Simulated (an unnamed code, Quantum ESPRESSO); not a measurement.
# Charging Ba(110), 4 layers, one monolayer of F on longbridge sites, part 5 of 6

Wanted: the capacitance of Ba(110), 4 layers, one monolayer of F on longbridge sites by the effective screening medium.

Quantum ESPRESSO 7.5; plane-wave DFT, PBE, GBRV ultrasoft pseudopotentials; geometry by the unnamed code with PAW datasets.

So far. Step 8 (Ground state: charge 0.1069 e): Gauss's law asks for a slope of 180.95 q/A = 1.086 eV/Å in the gap; the run gives 1.080. Step 10 (SCF with pw.x: constant Fermi level -4.5 eV): Gauss's law asks for a slope of 180.95 q/A = 0.438 eV/Å in the gap; the run gives 0.436.

## Step 11: SCF with pw.x: constant Fermi level -5.5 eV

Contents of mu1.in:

```
&control
  prefix = 'mu1'
  outdir = './out'
  pseudo_dir = './pseudo'
  calculation = 'scf'
  tprnfor = .true.
/
&system
  ibrav = 0
  nat = 5
  ntyp = 2
  ecutwfc = 40
  ecutrho = 200
  occupations = 'smearing'
  smearing = 'mv'
  degauss = 0.02
  assume_isolated = 'esm'
  esm_bc = 'bc3'
  lgcscf = .true.
  gcscf_mu = -5.5
  gcscf_conv_thr = 0.001
/
&electrons
  conv_thr = 1e-09
  mixing_beta = 0.2
  electron_maxstep = 160
  mixing_mode = 'TF'
  diagonalization = 'rmm-davidson'
  diago_rmm_conv = .false.
  diago_full_acc = .true.
/
ATOMIC_SPECIES
  Ba  137.3270  ba_pbe_v1.uspp.F.UPF
  F   18.9984  f_pbe_v1.4.uspp.F.UPF
CELL_PARAMETERS angstrom
  3.54967604160000 -2.51000000000000 0.00000000000000
  3.54967604160000 2.51000000000000 0.00000000000000
  0.00000000000000 0.00000000000000 28.64902812470000
ATOMIC_POSITIONS crystal
  Ba  0.000000000000 0.000000000000 -0.150743771806
  Ba  0.500000000000 0.500000000000 -0.026841626606
  Ba  0.000000000000 0.000000000000 0.099302971563
  Ba  0.500000000000 0.500000000000 0.231859897482
  F   0.000000000000 0.000000000000 0.253783916384
K_POINTS automatic
  8 8 1 0 0 0
```

Started as:

```sh
> OMP_NUM_THREADS=1 mpirun -n 4 pw.x -nk 4 -in mu1.in > mu1.out
```

The program printed:

```text
[banner, memory and clock lines left out]
Program PWSCF v.7.5 starts
[...]
Message from routine iosys:
[...]
Message from routine setup:
[...]
number of electrons       =        47.00
     number of Kohn-Sham states=           29
     kinetic-energy cutoff     =      40.0000  Ry
     charge density cutoff     =     200.0000  Ry
[...]
number of k points=    21  Marzari-Vanderbilt smearing, width (Ry)=  0.0200
[...]
Dense  grid:   164729 G-vectors     FFT dimensions: (  40,  40, 243)
[...]
negative rho (up, down):  3.775E-01 0.000E+00
     Starting wfcs are   56 randomized atomic wfcs
[...]
negative rho (up, down):  3.723E-01 0.000E+00
[...]
estimated scf accuracy    <       0.13514954 Ry
[...]
the Fermi energy          =      -5.19959349 eV
[...]
negative rho (up, down):  3.643E-01 0.000E+00
[...]
estimated scf accuracy    <       0.05283983 Ry
[...]
the Fermi energy          =      -4.91982718 eV
[...]
negative rho (up, down):  3.631E-01 0.000E+00
[...]
estimated scf accuracy    <       0.04689113 Ry
[...]
the Fermi energy          =      -6.00366776 eV
[...]
negative rho (up, down):  3.590E-01 0.000E+00
[...]
estimated scf accuracy    <       0.01125561 Ry
[...]
the Fermi energy          =      -5.27067310 eV
[...]
negative rho (up, down):  3.499E-01 0.000E+00
[...]
estimated scf accuracy    <       0.00575715 Ry
[...]
the Fermi energy          =      -5.37683215 eV
[...]
negative rho (up, down):  3.505E-01 0.000E+00
[...]
estimated scf accuracy    <       0.00110777 Ry
[...]
the Fermi energy          =      -5.36826110 eV
[...]
negative rho (up, down):  3.523E-01 0.000E+00
[...]
estimated scf accuracy    <       0.00073613 Ry
[...]
the Fermi energy          =      -5.36915364 eV
[...]
negative rho (up, down):  3.525E-01 0.000E+00
[...]
estimated scf accuracy    <       0.00029787 Ry
[...]
the Fermi energy          =      -5.36421592 eV
[...]
negative rho (up, down):  3.529E-01 0.000E+00
[...]
estimated scf accuracy    <       0.00021218 Ry
[...]
the Fermi energy          =      -5.41338693 eV
[...]
negative rho (up, down):  3.527E-01 0.000E+00
[...]
estimated scf accuracy    <       0.00007280 Ry
[...]
the Fermi energy          =      -5.43123911 eV
[...]
negative rho (up, down):  3.524E-01 0.000E+00
[...]
estimated scf accuracy    <       0.00007286 Ry
[...]
the Fermi energy          =      -5.44901371 eV
[...]
negative rho (up, down):  3.521E-01 0.000E+00
[...]
estimated scf accuracy    <       0.00002308 Ry
[...]
the Fermi energy          =      -5.44432024 eV
[...]
negative rho (up, down):  3.523E-01 0.000E+00
[...]
estimated scf accuracy    <       0.00002602 Ry
[...]
the Fermi energy          =      -5.46586726 eV
[...]
negative rho (up, down):  3.520E-01 0.000E+00
[...]
estimated scf accuracy    <       0.00000809 Ry
[...]
the Fermi energy          =      -5.46280276 eV
[...]
negative rho (up, down):  3.521E-01 0.000E+00
[...]
estimated scf accuracy    <       0.00000412 Ry
[...]
the Fermi energy          =      -5.48106909 eV
[...]
negative rho (up, down):  3.522E-01 0.000E+00
[...]
estimated scf accuracy    <       0.00000317 Ry
[...]
the Fermi energy          =      -5.48051465 eV
[...]
negative rho (up, down):  3.523E-01 0.000E+00
[...]
estimated scf accuracy    <       0.00000216 Ry
[...]
the Fermi energy          =      -5.48151693 eV
[...]
negative rho (up, down):  3.523E-01 0.000E+00
[...]
estimated scf accuracy    <       0.00000086 Ry
[...]
the Fermi energy          =      -5.48432716 eV
[...]
negative rho (up, down):  3.522E-01 0.000E+00
[...]
estimated scf accuracy    <       0.00000052 Ry
[...]
the Fermi energy          =      -5.48741501 eV
[...]
negative rho (up, down):  3.522E-01 0.000E+00
[...]
estimated scf accuracy    <       0.00000054 Ry
[...]
the Fermi energy          =      -5.48952287 eV
[...]
negative rho (up, down):  3.522E-01 0.000E+00
[...]
estimated scf accuracy    <       0.00000020 Ry
[...]
the Fermi energy          =      -5.49263900 eV
[...]
negative rho (up, down):  3.522E-01 0.000E+00
[...]
estimated scf accuracy    <       0.00000010 Ry
[...]
the Fermi energy          =      -5.49507737 eV
[...]
negative rho (up, down):  3.522E-01 0.000E+00
[...]
estimated scf accuracy    <       0.00000008 Ry
[...]
the Fermi energy          =      -5.49559203 eV
[...]
negative rho (up, down):  3.522E-01 0.000E+00
[...]
estimated scf accuracy    <       0.00000004 Ry
[...]
the Fermi energy          =      -5.49876475 eV
[...]
negative rho (up, down):  3.523E-01 0.000E+00
[...]
estimated scf accuracy    <       0.00000002 Ry
[...]
the Fermi energy          =      -5.49871811 eV
[...]
negative rho (up, down):  3.523E-01 0.000E+00
[...]
estimated scf accuracy    <          7.9E-09 Ry
[...]
the Fermi energy          =      -5.50000789 eV
[...]
negative rho (up, down):  3.523E-01 0.000E+00
[...]
estimated scf accuracy    <          4.2E-09 Ry
[...]
the Fermi energy          =      -5.50014907 eV
[...]
negative rho (up, down):  3.523E-01 0.000E+00
[...]
estimated scf accuracy    <          3.7E-09 Ry
[...]
the Fermi energy          =      -5.50030260 eV
[...]
negative rho (up, down):  3.523E-01 0.000E+00
[...]
estimated scf accuracy    <          1.3E-09 Ry
[...]
the Fermi energy          =      -5.50029705 eV
[...]
negative rho (up, down):  3.523E-01 0.000E+00
[...]
the Fermi energy is    -5.5003 ev
!    total energy              =    -329.91910323 Ry
     estimated scf accuracy    <          6.9E-10 Ry
!    total charge of GC-SCF    =       0.05960217 e
     smearing contrib. (-TS)   =      -0.00026119 Ry
     internal energy E=F+TS    =    -329.91884203 Ry
[...]
one-electron contribution =  -16212.74276727 Ry
     hartree contribution      =    8099.58911047 Ry
     xc contribution           =    -119.77253036 Ry
     ewald contribution        =    7903.03143886 Ry
[...]
convergence has been achieved in  30 iterations
     negative rho (up, down):  3.523E-01 0.000E+00
[...]
Total force =     0.004359     Total SCF correction =     0.000303
[...]
```

Numbers from this step:

- Fermi energy: -5.500 eV
- charge found by GC-SCF: 0.05960 e
- vacuum line at the lower end of the cell, over the Fermi level: 2.404 eV
- slope of the potential above: 0.6022 eV/Å
- vacuum line at the upper end of the cell, over the Fermi level: 5.499 eV

Gauss's law asks for a slope of 180.95 q/A = 0.605 eV/Å in the gap; the run gives 0.602.

## Step 12: Self-consistent run: between two electrodes with a field of 0.002 Ry/bohr

bc2 puts electrodes at both ends of the cell; esm_efield times the cell length sets the bias between them, and the slab stays neutral.

Contents of bc2.in:

```
&control
  prefix = 'bc2'
  outdir = './out'
  pseudo_dir = './pseudo'
  calculation = 'scf'
  tprnfor = .true.
/
&system
  ibrav = 0
  nat = 5
  ntyp = 2
  ecutwfc = 40
  ecutrho = 200
  occupations = 'smearing'
  smearing = 'mv'
  degauss = 0.02
  assume_isolated = 'esm'
  esm_bc = 'bc2'
  esm_efield = 0.002
/
&electrons
  conv_thr = 1e-07
  mixing_beta = 0.4
  electron_maxstep = 120
  mixing_mode = 'local-TF'
/
ATOMIC_SPECIES
  Ba  137.3270  ba_pbe_v1.uspp.F.UPF
  F   18.9984  f_pbe_v1.4.uspp.F.UPF
CELL_PARAMETERS angstrom
  3.54967604160000 -2.51000000000000 0.00000000000000
  3.54967604160000 2.51000000000000 0.00000000000000
  0.00000000000000 0.00000000000000 28.64902812470000
ATOMIC_POSITIONS crystal
  Ba  0.000000000000 0.000000000000 -0.202263844095
  Ba  0.500000000000 0.500000000000 -0.078361698895
  Ba  0.000000000000 0.000000000000 0.047782899274
  Ba  0.500000000000 0.500000000000 0.180339825192
  F   0.000000000000 0.000000000000 0.202263844095
K_POINTS automatic
  8 8 1 0 0 0
```

Started as:

```sh
> OMP_NUM_THREADS=1 mpirun -n 4 pw.x -nk 4 -in bc2.in > bc2.out
```

The program printed:

```text
[banner, memory and clock lines left out]
Program PWSCF v.7.5 starts
[citation notice left out]

[...]
Message from routine setup:
[...]
bravais-lattice index     =            0
     lattice parameter (alat)  =       8.2155  a.u.
     unit-cell volume          =    3445.0770 (a.u.)^3
     number of atoms/cell      =            5
     number of atomic types    =            2
     number of electrons       =        47.00
     number of Kohn-Sham states=           29
     kinetic-energy cutoff     =      40.0000  Ry
     charge density cutoff     =     200.0000  Ry
     scf convergence threshold =      1.0E-07
     mixing beta               =       0.4000
     number of iterations used =            8  local-TF  mixing
     Exchange-correlation=  SLA  PW   PBX  PBC
                           (   1   4   3   4   0   0   0)

     Effective Screening Medium Method
     Boundary Conditions: Metal-Slab-Metal
     total charge in unit cell        =   0.0000
     field strength                   =   0.0020 Ry/a.u.
     grid points for fit at edges     =        4

[...]
PseudoPot. # 1 for Ba read from file:
     ./pseudo/ba_pbe_v1.uspp.F.UPF
     Pseudo is Ultrasoft + core correction, Zval = 10.0
     Generated by new atomic code, or converted to UPF format
     Using radial grid of  907 points,  7 beta functions with:
                l(1) =   0
                l(2) =   0
                l(3) =   1
                l(4) =   1
                l(5) =   2
                l(6) =   2
                l(7) =   3
     Q(r) pseudized with  6 coefficients,  rinner =    1.700   1.700   1.700
                                                       1.700   1.700   1.700
                                                       1.700

     PseudoPot. # 2 for F  read from file:
     ./pseudo/f_pbe_v1.4.uspp.F.UPF
     Pseudo is Ultrasoft, Zval =  7.0
     Generated by new atomic code, or converted to UPF format
     Using radial grid of  799 points,  4 beta functions with:
                l(1) =   0
                l(2) =   0
                l(3) =   1
                l(4) =   1
     Q(r) pseudized with  8 coefficients,  rinner =    0.950   0.950   0.950

     atomic species   valence    mass     pseudopotential
     Ba               10.00   137.32700     Ba( 1.00)
     F                 7.00    18.99840     F ( 1.00)

      4 Sym. Ops. (no inversion) found

[...]
number of k points=    21  Marzari-Vanderbilt smearing, width (Ry)=  0.0200
[...]
Dense  grid:   164729 G-vectors     FFT dimensions: (  40,  40, 243)

     Smooth grid:   117809 G-vectors     FFT dimensions: (  36,  36, 225)

     Initial potential from superposition of free atoms

     starting charge      46.9400, renormalised to      47.0000

     negative rho (up, down):  3.782E-01 0.000E+00
     Starting wfcs are   56 randomized atomic wfcs

     Self-consistent Calculation

     iteration #  1     ecut=    40.00 Ry     beta= 0.40
     Davidson diagonalization with overlap
     ethr =  1.00E-02,  avg # of iterations =  1.0

     negative rho (up, down):  3.690E-01 0.000E+00

     total energy              =    -329.90487238 Ry
     estimated scf accuracy    <       0.93353583 Ry

     iteration #  2     ecut=    40.00 Ry     beta= 0.40
[...]
negative rho (up, down):  3.469E-01 0.000E+00

[...]
total energy              =    -329.76540256 Ry
     estimated scf accuracy    <       0.57469261 Ry

     iteration #  3     ecut=    40.00 Ry     beta= 0.40
[...]
negative rho (up, down):  3.470E-01 0.000E+00

[...]
total energy              =    -329.95863958 Ry
     estimated scf accuracy    <       0.37788482 Ry

     iteration #  4     ecut=    40.00 Ry     beta= 0.40
[...]
negative rho (up, down):  3.456E-01 0.000E+00

[...]
total energy              =    -329.91537865 Ry
     estimated scf accuracy    <       0.36947634 Ry

     iteration #  5     ecut=    40.00 Ry     beta= 0.40
[...]
negative rho (up, down):  3.249E-01 0.000E+00

[...]
total energy              =    -329.78084630 Ry
     estimated scf accuracy    <       0.26288096 Ry

     iteration #  6     ecut=    40.00 Ry     beta= 0.40
[...]
negative rho (up, down):  3.299E-01 0.000E+00

[...]
total energy              =    -329.89234591 Ry
     estimated scf accuracy    <       0.25441204 Ry

[...]
iteration # 37     ecut=    40.00 Ry     beta= 0.40
[...]
c_bands:  2 eigenvalues not converged
     c_bands:  1 eigenvalues not converged
[...]
negative rho (up, down):  3.530E-01 0.000E+00

[...]
total energy              =    -329.91145027 Ry
     estimated scf accuracy    <       0.00000116 Ry

     iteration # 38     ecut=    40.00 Ry     beta= 0.40
[...]
negative rho (up, down):  3.530E-01 0.000E+00

[...]
total energy              =    -329.91146245 Ry
     estimated scf accuracy    <       0.00000030 Ry

     iteration # 39     ecut=    40.00 Ry     beta= 0.40
[...]
c_bands:  1 eigenvalues not converged
     c_bands:  2 eigenvalues not converged
[...]
negative rho (up, down):  3.530E-01 0.000E+00

[...]
total energy              =    -329.91146849 Ry
     estimated scf accuracy    <       0.00000012 Ry

     iteration # 40     ecut=    40.00 Ry     beta= 0.40
[...]
negative rho (up, down):  3.530E-01 0.000E+00

[...]
End of self-consistent calculation

          k = 0.0000 0.0000 0.0000 ( 14749 PWs)   bands (ev):

   -30.8883 -30.7247 -30.3740 -30.3041 -25.7035 -16.0487 -16.0207 -15.9968
   -15.9134 -15.7138 -15.6610 -15.6138 -15.4233 -15.4022 -15.3441 -15.3344
   -15.2803  -7.2514  -7.2450  -7.0332  -3.9845  -3.4346  -2.7288  -2.0412
    -0.9878  -0.7336  -0.6545  -0.6413  -0.3059

          k = 0.0765 0.1083 0.0000 ( 14740 PWs)   bands (ev):

   -30.8806 -30.7217 -30.3707 -30.3012 -25.7227 -16.0778 -15.9892 -15.9505
   -15.9243 -15.7507 -15.6791 -15.6054 -15.4618 -15.3935 -15.3723 -15.3565
   -15.2995  -7.3608  -7.2813  -7.0358  -3.7762  -3.2411  -2.5389  -1.8546
    -0.9563  -0.7227  -0.5806  -0.5371  -0.3071

[...]
the Fermi energy is    -1.4514 ev

!    total energy              =    -329.91147009 Ry
     estimated scf accuracy    <       0.00000006 Ry
     smearing contrib. (-TS)   =      -0.00008092 Ry
     internal energy E=F+TS    =    -329.91138917 Ry

     The total energy is F=E-TS. E is the sum of the following terms:
     one-electron contribution =   -7725.05047561 Ry
     hartree contribution      =    3862.69666793 Ry
     xc contribution           =    -119.78876595 Ry
     ewald contribution        =    3652.23118447 Ry

     convergence has been achieved in  40 iterations

     negative rho (up, down):  3.530E-01 0.000E+00

     Forces acting on atoms (cartesian axes, Ry/au):

     atom    1 type  1   force =     0.00000000    0.00000000    0.00206756
     atom    2 type  1   force =     0.00000000    0.00000000   -0.00205564
     atom    3 type  1   force =     0.00000000    0.00000000    0.00001319
     atom    4 type  1   force =     0.00000000    0.00000000   -0.00143318
     atom    5 type  2   force =     0.00000000    0.00000000    0.00137084

     Total force =     0.003526     Total SCF correction =     0.000449
     SCF correction compared to forces is large: reduce conv_thr to get better values

[...]
```

This step gave:

- Fermi energy: -1.451 eV
- slope of the potential below: -0.09407 eV/Å
- vacuum line at the lower end of the cell, over the Fermi level: 2.927 eV
- slope of the potential above: -0.09092 eV/Å
- vacuum line at the upper end of the cell, over the Fermi level: 1.454 eV

Electrostatic potential energy of an electron; zero at the Fermi level. Table of potential energy, planar mean by z:

z (Å), potential energy, planar mean (eV) and a bar from the least value:
```
      -14       2.89 ##############################
      -13       2.80 ##############################
      -12       2.71 #############################
      -11       2.62 #############################
      -10       2.51 #############################
       -9       2.34 ############################
       -8       1.81 ##########################
       -7      -0.55 ###################
       -6      -6.05 #
       -5      -2.68 ############
       -4       1.48 #########################
       -3      -2.96 ###########
       -2      -5.77 ##
       -1       0.36 ######################
        0       0.86 #######################
        1      -5.44 ###
        2      -3.85 ########
        3       1.73 ##########################
        4      -0.28 ####################
        5      -6.37 
        6      -5.85 ##
        7       1.35 #########################
        8       1.87 ###########################
        9       1.90 ###########################
       10       1.84 ###########################
       11       1.76 ##########################
       12       1.67 ##########################
       13       1.57 ##########################
       14       1.48 #########################
```

The set field of 0.051 V/Å over 28.6 Å is a bias of 1.47 V; the two ends of the cell differ by 1.47 eV. The slope in the vacuum is 0.091 eV/Å in size, more than the set field: the slab carries little of the applied drop, though its own step of 0.34 eV at zero charge takes up part of the bias.

(Continued in part 6 of 6.)

[Logs are printed without paths, hosts, clocks, repeated set-up lines and the standing remarks that a program may print on its own settings, such as how far it seeks lower states.]

[Hosts, paths, dates, database ids (printed as entryN), source tags and the programs' standing remarks are cut or masked in the printed files.]

[Maps of the electrostatic potential energy from the unnamed code leave out the sawtooth potential of an applied field or a dipole correction, so their vacuum need not be flat; planar profiles and work functions include it.]
